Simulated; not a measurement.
# Effective band structure of Rb2MgMnF6 (Mn on 50 % of the Mg sites, one arrangement)

Aim: the bands of Rb2MgMnF6 (Mn on 50 % of the Mg sites, one arrangement) unfolded onto the small cell's zone, to see what the second element does to them.

Calculated with an electronic-structure code; DFT, PBE+U, plane-wave PAW, default files, scalar-relativistic, in the first sound run; inputs show where later runs differ.

The structure was built from a prototype and need not be the compound's stable phase.

In doubt: warnings of the run leave room for a lower electronic state, so energies may not be the lowest and differences between runs may mislead.

## (1) The starting structure

Symmetry: P4/mmm, No. 123, tetragonal system. The conventional cell has a = 5.830 Å, b = 5.830 Å, c = 4.123 Å, α = 90.00°, β = 90.00°, γ = 90.00°. Nearest to Rb lie 12 F at 2.92 Å. Mn has 6 F at 2.06 Å nearest. Nearest to Mg lie 6 F at 2.06 Å. Nearest to F lie 2 Mn at 2.06 Å and 4 Rb at 2.92 Å. Nearest to F lie 2 Mg at 2.06 Å and 4 Rb at 2.92 Å. F has 1 Mg at 2.06 Å and 1 Mn at 2.06 Å and 4 Rb at 2.92 Å nearest. It derives from RbMgF3. How the cell was made: substitutional alloy; site: Mg; solute: Mn; fraction 0.5; sites picked by the rule 'layered', which a small cell need not show; lattice typed at the start. Farther neighbours and most contacts between anions are not listed.

## (2) Relaxation

Atoms near a foreign or missing neighbour move off the ideal sites, so they are relaxed first.

The input, input.yaml:

```yaml
crystal:
  lattice:
    - [4.1227608025, -4.1227608025, -4.1227608025]
    - [-4.1227608025, 4.1227608025, -4.1227608025]
    - [4.1227608025, 4.1227608025, 4.1227608025]
  atoms:
    - { symbol: Rb, position: [0.5, 0.5, 0.0] }
    - { symbol: Rb, position: [0.0, 0.0, 0.0] }
    - { symbol: Rb, position: [0.0, 0.5, 0.5] }
    - { symbol: Rb, position: [0.5, 0.0, 0.5] }
    - { symbol: Mn, position: [0.5, 0.5, 0.5], spin: 4.0 }
    - { symbol: Mn, position: [0.0, 0.0, 0.5], spin: 4.0 }
    - { symbol: Mg, position: [0.0, 0.5, 0.0] }
    - { symbol: Mg, position: [0.5, 0.0, 0.0] }
    - { symbol: F, position: [0.75, 0.75, 0.5] }
    - { symbol: F, position: [0.25, 0.25, 0.5] }
    - { symbol: F, position: [0.25, 0.75, 0.0] }
    - { symbol: F, position: [0.75, 0.25, 0.0] }
    - { symbol: F, position: [0.5, 0.25, 0.25] }
    - { symbol: F, position: [0.0, 0.75, 0.25] }
    - { symbol: F, position: [0.0, 0.25, 0.75] }
    - { symbol: F, position: [0.5, 0.75, 0.75] }
    - { symbol: F, position: [0.25, 0.5, 0.25] }
    - { symbol: F, position: [0.75, 0.0, 0.25] }
    - { symbol: F, position: [0.75, 0.5, 0.75] }
    - { symbol: F, position: [0.25, 0.0, 0.75] }
magnetization:
  spin_polarized: true
kpoints:
  mp_grid: { grid: [4, 4, 4] }
scf:
  occupations: { method: fermi_dirac, width: 0.02 }
  n_extra_bands: 16
hamiltonian:
  xc: pbe
  pseudopotentials: { kind: paw }
  hubbard:
    projectors: ortho-atomic
    sites: [{ species: Mn, l: d, u_eff: 3.9 }]
output:
  forces: true
relax:
  f_tol: 0.04
  max_steps: 40
```

On the command line:

```
$ dft run input.yaml --threads 4 --pin off --max-ram 14336MiB --backend cpu --events-out ev --progress --plain --runs-dir out
```

Numbers of over 12 decimals in the logs are rounded to 6 here.

Output:

```text
Warning: the band count 101 (scf.n_extra_bands) hosts the net moment |M| = 8.0000 μB (N_el = 170) but caps the reachable moment at 2·n_bands − N_el = 32.0000 μB, below the 109 bands that the automatic rule leaves for it — a moment growing past the seed, or the majority channel's smearing tail, pins there with fewer empty majority states than that count leaves; raise or omit scf.n_extra_bands unless the cap is intended
scf.n_extra_bands = 16 over 85 filled bands (N_el = 170.0): the run solves 101 bands
Engine: dft, aarch64-unknown-linux-gnu
Pseudopotentials: kind: paw
Pseudopotential: Rb, paw, valence charge 9, recommended cutoff 420 eV (normal), Rb.paw
Pseudopotential: Mn, paw, valence charge 15, recommended cutoff 420 eV (normal), Mn.paw
Pseudopotential: Mg, paw, valence charge 10, recommended cutoff 420 eV (normal), Mg.paw
Pseudopotential: F, paw, valence charge 7, recommended cutoff 420 eV (normal), F.paw
Functional definition: PBE
  parameter kappa = 0.804
  parameter beta = 0.066725
  exchange = pbe_x(kappa = kappa, mu = beta*pi^2/3)
  correlation = pbe_c(beta = beta)
Crystal: 20 atoms, lattice volume = 280.301 Å³
Basis set: ecut = 420 eV, 5425 PW (Γ), exchange–correlation on 96×96×96 points (8 copies of the dense FFT grid, shifted against one another)
Bands: 101, of which v1, the nominal top of the filled ones, is band 85 counted from 1 (84 counted from 0)
Symmetry: 32 space group operations
Space group: P4/mmm (ITA 123), of the structure as read, at distance tolerance 6.5e-5 Å
Magnetic group: BNS 123.339 (UNI 999), of the structure as read, at distance tolerance 6.5e-5 Å
k-points: 13 of 64
Non-local potential: Rb, projectors of the file, l = 0: 3, l = 1: 2, l = 2: 2
Non-local potential: Mn, projectors of the file, l = 0: 3, l = 1: 2, l = 2: 3, l = 3: 1
Non-local potential: Mg, projectors of the file, l = 0: 3, l = 1: 2, l = 2: 1
Non-local potential: F, projectors of the file, l = 0: 2, l = 1: 2, l = 2: 1
PAW form: soft (Blöchl's): semilocal exchange-correlation on the pseudo side does not see the compensation charge
PAW one-centre angular grid: Rb, 110 points (default); XC on 64 Gauss nodes
PAW one-centre angular grid: Mn, 590 points (default); XC on 64 Gauss nodes
PAW one-centre angular grid: Mg, 110 points (default); XC on 64 Gauss nodes
PAW one-centre angular grid: F, 110 points (default); XC on 64 Gauss nodes
Initial density: superposition of atomic densities (chi_scale 0.1, normalization cell, long waves kept (reshape's long-wave potential 0.03 eV rms))
Starting moments: Σ|m| = 8 μB on 2 of 20 sites
Initial wavefunctions: pseudopotential atomic-orbital guess
Functional: x = pbe(κ = 0.804, μ = 0.219515), c = pbe(β = 0.066725)
SCF iter   1: F=—  HF=-34481.196440 eV  |F-HF|=—  |Δ(HF+E_count)|=         —  Δρ=3.08e-1 (↑1.53e-1 ↓3.08e-1)  dr2=6.40e2  dr2_m=2.20e1  M=2.669 μB ∫|m|=2.973 μB  β_m=0.30  ethr=3.10e-3  ⟨swp⟩=6.4  Hψ=10086  notcnv=0  defer=17
preconditioner: auto → Kerker (q_TF=auto, 2.510 Å⁻¹)  [metal: Δε(μ)=0.002 eV  Ē_g=12.708 eV  σ=0.020 eV  W_gap=0.03  n_scr=78 (ndim 8)  ℏωp=25.3 eV  f_vac=0.000  D(μ)=19.58/eV (n_scr^D=200)]
spin=Collinear: Kerker preconditioning applied to the charge; magnetization (m = ρ↑ − ρ↓) channel mixes plain (no charge-response kernel on spin).
SCF iter   2: F=—  HF=-34439.754089 eV  |F-HF|=—  |Δ(HF+E_count)|=    4.14e1  Δρ=8.97e-2 (↑4.71e-2 ↓8.97e-2)  dr2=1.56e1  dr2_m=7.17e0  M=10.000 μB ∫|m|=10.002 μB  β_m=1.00  ethr=3.10e-3  ⟨swp⟩=6.0  Hψ=8392  notcnv=0  defer=148
preconditioner: auto → Resta (q_TF=auto, 2.510 Å⁻¹)  ε∞=4.7  [insulator: Δε(μ)=0.655 eV  Ē_g=11.841 eV  σ=0.020 eV  W_gap=1.00  n_scr=78 (ndim 8)  ℏωp=22.8 eV  f_vac=0.000  D(μ)=0.00/eV (n_scr^D=0)  ε∞_Penn≈4.7]
spin=Collinear: Resta preconditioning applied to the charge; magnetization (m = ρ↑ − ρ↓) channel mixes plain (no charge-response kernel on spin).
SCF iter   3: F=—  HF=-34436.717936 eV  |F-HF|=—  |Δ(HF+E_count)|=    3.04e0  Δρ=3.09e-2 (↑2.46e-2 ↓3.09e-2)  dr2=6.05e0  dr2_m=1.06e-1  M=10.000 μB ∫|m|=10.019 μB  β_m=1.00  ethr=3.10e-3  ⟨swp⟩=3.5  Hψ=5788  notcnv=0  defer=169
SCF iter   4: F=—  HF=-34436.755217 eV  |F-HF|=—  |Δ(HF+E_count)|=   3.73e-2  Δρ=1.61e-2 (↑1.61e-2 ↓8.07e-3)  dr2=9.28e-1  dr2_m=1.80e-1  M=10.000 μB ∫|m|=10.024 μB  β_m=0.30  ethr=3.10e-3  ⟨swp⟩=3.6  Hψ=5742  notcnv=0  defer=183
Mixer restart at iter 4: flushing history
spin-set hold released at iteration 4 (site moments contracting): the magnetisation degrees of freedom join the quasi-Newton model from the next iteration; the mixer history was flushed
SCF iter   5: F=—  HF=-34437.246074 eV  |F-HF|=—  |Δ(HF+E_count)|=   4.91e-1  Δρ=8.36e-3 (↑8.36e-3 ↓6.32e-3)  dr2=4.07e-1  dr2_m=6.70e-2  M=10.000 μB ∫|m|=10.025 μB  β_m=0.57  ethr=5.46e-4  ⟨swp⟩=2.7  Hψ=4704  notcnv=0  defer=181
SCF iter   6: F=—  HF=-34437.924726 eV  |F-HF|=—  |Δ(HF+E_count)|=   6.79e-1  Δρ=3.86e-3 (↑3.86e-3 ↓2.48e-3)  dr2=6.78e-2  dr2_m=1.26e-2  M=10.000 μB ∫|m|=10.023 μB  β_m=0.60  ethr=2.40e-4  ⟨swp⟩=4.0  Hψ=5331  notcnv=0  defer=181
SCF iter   7: F=—  HF=-34437.934764 eV  |F-HF|=—  |Δ(HF+E_count)|=   1.00e-2  Δρ=1.01e-3 (↑1.01e-3 ↓1.01e-3)  dr2=1.04e-2  dr2_m=5.22e-4  M=10.000 μB ∫|m|=10.022 μB  β_m=0.80  ethr=3.99e-5  ⟨swp⟩=4.2  Hψ=5580  notcnv=0  defer=174
SCF iter   8: F=—  HF=-34437.937765 eV  |F-HF|=—  |Δ(HF+E_count)|=   3.00e-3  Δρ=6.18e-4 (↑6.18e-4 ↓6.15e-4)  dr2=2.95e-3  dr2_m=2.09e-5  M=10.000 μB ∫|m|=10.021 μB  β_m=0.74  ethr=6.12e-6  ⟨swp⟩=2.9  Hψ=4584  notcnv=0  defer=174
SCF iter   9: F=—  HF=-34437.937377 eV  |F-HF|=—  |Δ(HF+E_count)|=   3.88e-4  Δρ=1.43e-4 (↑1.43e-4 ↓1.20e-4)  dr2=1.62e-4  dr2_m=1.55e-5  M=10.000 μB ∫|m|=10.021 μB  β_m=0.87  ethr=1.73e-6  ⟨swp⟩=2.5  Hψ=4661  notcnv=0  defer=174
SCF iter  10: F=-34437.937361 eV  HF=-34437.937382 eV  |F-HF|=2.16e-5  |Δ(HF+E_count)|=   5.25e-6  Δρ=6.37e-5 (↑6.34e-5 ↓6.37e-5)  dr2=2.74e-5  dr2_m=7.38e-8  M=10.000 μB ∫|m|=10.021 μB  ethr=2.35e-8  ⟨swp⟩=3.0  Hψ=9614  notcnv=0
SCF 1 converged in 10 iterations: F = -34437.937361 eV  dr2 = 2.74e-5
  greatest PAW one-centre occupation: 1.005 electrons in one spin orbital (limit 2), on the Mn atom at site 5 (counted from 0), in its partial waves of l = 1
relax step   1: F+E_penalty+E_count = -34437.93736067 eV  Δ(F+E_penalty+E_count) = +0.000e0 eV  max|allowed force component| = 1.169e0 eV/Å  Δτ_max = 0.0000 Å  (10 SCF iters, dr2 threshold 4.00e-5 eV, accepted)
Initial density: handed on by an earlier stage of this run
Starting moments: Σ|m| = 8 μB on 2 of 20 sites; this step starts from the density that it was given
Initial wavefunctions: those handed on with the density
[...]
SCF iter   4: F=—  HF=-34436.563159 eV  |F-HF|=—  |Δ(HF+E_count)|=   5.57e-2  Δρ=1.52e-2 (↑1.52e-2 ↓1.00e-2)  dr2=1.01e0  dr2_m=1.92e-1  M=10.000 μB ∫|m|=10.025 μB  β_m=0.30  ethr=3.10e-3  ⟨swp⟩=3.5  Hψ=5697  notcnv=0  defer=195
Mixer restart at iter 4: flushing history
spin-set hold released at iteration 4 (site moments contracting): the magnetisation degrees of freedom join the quasi-Newton model from the next iteration; the mixer history was flushed
SCF iter   5: F=—  HF=-34437.376903 eV  |F-HF|=—  |Δ(HF+E_count)|=   8.14e-1  Δρ=8.70e-3 (↑8.70e-3 ↓7.69e-3)  dr2=5.39e-1  dr2_m=8.07e-2  M=10.000 μB ∫|m|=10.026 μB  β_m=0.61  ethr=5.97e-4  ⟨swp⟩=2.7  Hψ=4570  notcnv=0  defer=186
SCF iter   6: F=—  HF=-34438.290166 eV  |F-HF|=—  |Δ(HF+E_count)|=   9.13e-1  Δρ=4.36e-3 (↑4.36e-3 ↓2.54e-3)  dr2=7.76e-2  dr2_m=1.30e-2  M=10.000 μB ∫|m|=10.023 μB  β_m=0.61  ethr=3.17e-4  ⟨swp⟩=3.9  Hψ=5152  notcnv=0  defer=186
SCF iter   7: F=—  HF=-34438.281243 eV  |F-HF|=—  |Δ(HF+E_count)|=   8.92e-3  Δρ=1.10e-3 (↑1.10e-3 ↓1.06e-3)  dr2=1.37e-2  dr2_m=4.14e-4  M=10.000 μB ∫|m|=10.022 μB  β_m=0.80  ethr=4.57e-5  ⟨swp⟩=3.5  Hψ=5750  notcnv=0  defer=184
SCF iter   8: F=—  HF=-34438.284435 eV  |F-HF|=—  |Δ(HF+E_count)|=   3.19e-3  Δρ=6.31e-4 (↑6.25e-4 ↓6.31e-4)  dr2=2.98e-3  dr2_m=6.00e-5  M=10.000 μB ∫|m|=10.021 μB  β_m=0.73  ethr=8.06e-6  ⟨swp⟩=3.2  Hψ=4508  notcnv=0  defer=184
SCF iter   9: F=—  HF=-34438.283857 eV  |F-HF|=—  |Δ(HF+E_count)|=   5.78e-4  Δρ=1.81e-4 (↑1.81e-4 ↓1.52e-4)  dr2=2.58e-4  dr2_m=1.77e-5  M=10.000 μB ∫|m|=10.021 μB  β_m=0.87  ethr=1.75e-6  ⟨swp⟩=2.5  Hψ=4385  notcnv=0  defer=184
SCF iter  10: F=—  HF=-34438.283847 eV  |F-HF|=—  |Δ(HF+E_count)|=   9.47e-6  Δρ=5.31e-5 (↑5.31e-5 ↓5.30e-5)  dr2=2.35e-5  dr2_m=5.09e-8  M=10.000 μB ∫|m|=10.021 μB  β_m=0.83  ethr=1.52e-7  ⟨swp⟩=2.2  Hψ=4346  notcnv=0  defer=184
SCF iter  11: F=—  HF=-34438.283844 eV  |F-HF|=—  |Δ(HF+E_count)|=   2.85e-6  Δρ=3.15e-5 (↑3.15e-5 ↓2.67e-5)  dr2=6.19e-6  dr2_m=1.62e-7  M=10.000 μB ∫|m|=10.021 μB  β_m=0.77  ethr=1.38e-8  ⟨swp⟩=2.0  Hψ=4674  notcnv=0  defer=184
SCF iter  12: F=—  HF=-34438.283844 eV  |F-HF|=—  |Δ(HF+E_count)|=   2.56e-7  Δρ=7.98e-6 (↑7.98e-6 ↓7.59e-6)  dr2=7.35e-7  dr2_m=2.57e-9  M=10.000 μB ∫|m|=10.021 μB  β_m=0.88  ethr=3.64e-9  ⟨swp⟩=2.0  Hψ=3871  notcnv=0  defer=184
SCF iter  13: F=-34438.283845 eV  HF=-34438.283845 eV  |F-HF|=9.51e-9  |Δ(HF+E_count)|=   2.92e-7  Δρ=2.69e-6 (↑2.69e-6 ↓2.59e-6)  dr2=6.06e-8  dr2_m=3.64e-10  M=10.000 μB ∫|m|=10.021 μB  ethr=5.88e-11  ⟨swp⟩=2.0  Hψ=7158  notcnv=0
SCF 1 converged in 13 iterations: F = -34438.283845 eV  dr2 = 6.06e-8
a single-point calculation of the run's input, under the relaxation's own `scf.mixing.negative_modes` where the relaxation goes by `scf.lower_state_search: light` itself or types `scf.max_iter`, was made at the relaxed geometry, from the atoms, in 13 SCF iterations in all. It converged +0.0 meV from the relaxation's final energy, with moments (0.00, 0.00, 0.00, 0.00, 4.18, 4.18, 0.00, 0.00, 0.05, 0.05, 0.00, 0.00, 0. [...]
SCF converged after 4 iterations
Magnetization: 10.0000 μB (90.0000 up, 80.0000 down)
Absolute magnetization: 10.0212 μB (∫|ρ↑−ρ↓|, with the PAW one-centre terms)
Spin contamination: 0.0078 ħ² per cell (⟨S²⟩ above its minimum at these occupations)
Per-site moments (μB) at R_I (Å): [(0.000646979, 1.202533), (0.000646979, 1.202533), (0.000646979, 1.202533), (0.000646979, 1.202533), (4.180384, 0.850319), (4.180384, 0.850319), (0.00240725, 0.819864), (0.00240725, 0.819864), (0.054354, 0.850319), (0.054354, 0.850319), (0.00103457, 0.850319), (0.00103457, 0.850319), (0.025347, 0.819864), (0.025347, 0.819864), (0.025347, 0.819864), (0.025347, 0.819864), (0.025347, 0.819864), (0.025347, 0.819864), (0.025347, 0.819864), (0.025347, 0.819864)]
Free energy (F): -34438.283845 eV
Harris-Foulkes:  -34438.283845 eV  (|F-HF|=1.16e-8)
Internal energy: -34438.283845 eV  (E = F + TS)
E sigma→0 (E₀):  -34438.283845 eV
Fermi energy:    8.152270 eV
--- Per-component energies (eV) ---
  E_band       = -1847.875108
  E_kinetic    = 4020.234929
  E_local      = -17276.066692  (includes V_loc(G=0)·N_el)
  E_nonlocal   = 2279.524412
  E_hartree    = 6458.895277
  E_xc         = -1770.797556
  E_vxc        = -2147.704399  (∫ρ·V_xc dr)
  E_hubbard    = 0.917120  (on-site DFT+U / exact-exchange correction)
  E_vhub       = -18.554364  (the Hubbard potential's part of the band-sum identity)
  E_paw        = -16083.439520  (= ΣΔE_a)
  E_vpaw       = -1623.114372  (= ΣTr[D̂ρ^β])
  E_aug_tail   = 0.024888  (compensation charges beyond the density's cutoff)
  E_ewald      = -12067.576703
  E_smearing   = -0.000000  (= −TS)
  E_closure    = -0.000000  (closes the sum)
  Σ components = -34438.283845   (vs F -34438.283845, Δ=0.00e0)
--- Forces (eV/Å), atoms counted from 1 ---
  atom   1  Rb    -0.00000000    -0.00000000    -0.00000000
  atom   2  Rb    -0.00000000    -0.00000000     0.00000000
  atom   3  Rb    -0.00000000     0.00000000    -0.00000000
  atom   4  Rb    -0.00000000     0.00000000     0.00000000
  atom   5  Mn     0.00000000     0.00000000     0.00000000
  atom   6  Mn     0.00000000     0.00000000    -0.00000000
  atom   7  Mg     0.00000000     0.00000000    -0.00000000
  atom   8  Mg     0.00000000     0.00000000    -0.00000000
  atom   9  F      0.00000000     0.00000000     0.00000000
  atom  10  F      0.00000000     0.00000000     0.00000000
  atom  11  F      0.00000000     0.00000000     0.00000000
  atom  12  F      0.00000000     0.00000000     0.00000000
  atom  13  F     -0.00000000    -0.00816612    -0.00000000
  atom  14  F      0.00000000    -0.00816612     0.00000000
  atom  15  F     -0.00000000     0.00816612     0.00000000
  atom  16  F     -0.00000000     0.00816612     0.00000000
  atom  17  F     -0.00816612     0.00000000     0.00000000
  atom  18  F     -0.00816612     0.00000000     0.00000000
  atom  19  F      0.00816612    -0.00000000     0.00000000
  atom  20  F      0.00816612    -0.00000000     0.00000000
  max |Σ_I F_I| component: 3.50e-18 eV/Å
--- Band table (eV; the first three rows and the last of 26) ---
  k-point 0 ↑: bands = [... 81 lower, 3.6356, 3.6677, 4.0663, 4.1319, 4.2448, 4.2448, 5.0047, 5.3529, ... 12 higher]
  k-point 1 ↑: bands = [... 81 lower, 3.7199, 3.8030, 4.0663, 4.1488, 4.2306, 4.2563, 5.0967, 5.2972, ... 12 higher]
  k-point 2 ↑: bands = [... 81 lower, 3.7766, 3.8751, 3.9708, 4.2098, 4.2118, 4.2708, 5.1939, 5.2450, ... 12 higher]
  k-point 12 ↓: bands = [... 81 lower, 11.2584, 11.4059, 11.4753, 11.6793, 11.6793, 11.7838, 11.8584, 12.2341, ... 12 higher]
--- Relaxed structure (4 steps of the walk, 4 accepted, 0 SCFs on fresh bases) ---
  F+E_penalty+E_count = -34438.28384452 eV   max|allowed force component| = 8.166e-3 eV/Å
  atoms:
    - { symbol: Rb, position: [0.5, 0.5, 0] }
    - { symbol: Rb, position: [-1.262302296260959e-19, 0, 0] }
    - { symbol: Rb, position: [-1.262302296260959e-19, 0.5, 0.5] }
    - { symbol: Rb, position: [0.5, 0, 0.5] }
    - { symbol: Mn, position: [0.5, 0.5, 0.5] }
    - { symbol: Mn, position: [0.0, 0.0, 0.5] }
    - { symbol: Mg, position: [0.0, 0.5, 0.0] }
    - { symbol: Mg, position: [0.5, 0.0, 0.0] }
    - { symbol: F, position: [0.75, 0.75, 0.5] }
    - { symbol: F, position: [0.25, 0.25, 0.5] }
    - { symbol: F, position: [0.25, 0.75, 0.0] }
    - { symbol: F, position: [0.75, 0.25, 0.0] }
    - { symbol: F, position: [0.5, 0.241046, 0.241046] }
    - { symbol: F, position: [0.0, 0.741046, 0.241046] }
    - { symbol: F, position: [0.0, 0.258954, 0.758954] }
    - { symbol: F, position: [0.5, 0.758954, 0.758954] }
    - { symbol: F, position: [0.241046, 0.5, 0.241046] }
    - { symbol: F, position: [0.741046, 0.0, 0.241046] }
    - { symbol: F, position: [0.758954, 0.5, 0.758954] }
    - { symbol: F, position: [0.258954, 0.0, 0.758954] }
```

The job ended after 98 s (4 threads of Arm Neoverse V1, shared host; peak memory 1.4 GiB).

Relaxation path:

```
step  energy less that of the first step (eV)  largest force component (eV/Å)
   1                                   0.0000                          1.1693
   2                                  -0.2545                          0.5990
   3                                  -0.3465                          0.0084
   4                                  -0.3465                          0.0082
   4                                  -0.3465                          0.0082
```

Forces are held to the 32 operations that the run works with; a distortion that breaks them can't arise in this run.

The atoms that moved most (Å):

```
atom      dx      dy     dz  length
 F13   0.000  -0.074  0.000   0.074
 F17  -0.074   0.000  0.000   0.074
 F18  -0.074   0.000  0.000   0.074
 F14   0.000  -0.074  0.000   0.074
 F20   0.074   0.000  0.000   0.074
 F19   0.074   0.000  0.000   0.074
 F15   0.000   0.074  0.000   0.074
 F16   0.000   0.074  0.000   0.074
```

Final coordinates:

```xyz
20
Lattice="4.1228 -4.1228 -4.1228 -4.1228 4.1228 -4.1228 4.1228 4.1228 4.1228" Properties=species:S:1:pos:R:3 pbc="T T T"
Rb    0.0000    0.0000   -4.1228
Rb    0.0000    0.0000    0.0000
Rb    0.0000    4.1228    0.0000
Rb    4.1228    0.0000    0.0000
Mn    2.0614    2.0614   -2.0614
Mn    2.0614    2.0614    2.0614
Mg   -2.0614    2.0614   -2.0614
Mg    2.0614   -2.0614   -2.0614
F     2.0614    2.0614   -4.1228
F     2.0614    2.0614    0.0000
F    -2.0614    2.0614   -4.1228
F     2.0614   -2.0614   -4.1228
F     2.0614   -0.0738   -2.0614
F    -2.0614    4.0489   -2.0614
F     2.0614    4.1966    2.0614
F     2.0614    4.1966   -2.0614
F    -0.0738    2.0614   -2.0614
F     4.0489   -2.0614   -2.0614
F     4.1966    2.0614   -2.0614
F     4.1966    2.0614    2.0614
```

This step gave:

```yaml
free_energy: -34438.2838 eV
fermi_energy: 8.152 eV
magnetization: 10 μB
absolute_magnetization: 10.02 μB
symmetry_operations: 32
gap_on_the_k_mesh: 3.936 eV
```

The relaxation ends 17 meV an atom lower, with a largest force component of 0.0082 eV/Å.

(Part 1 of 4 ends here.)

[Logs are printed without paths, hosts, clocks, repeated set-up lines and the standing remarks that a program may print on its own settings, such as how far it seeks lower states.]

[Hosts, paths, dates, database ids (printed as entryN), source tags and the programs' standing remarks are cut or masked in the printed files.]

[Maps of the electrostatic potential energy from the program leave out the sawtooth potential of an applied field or a dipole correction, so their vacuum need not be flat; work functions include it.]
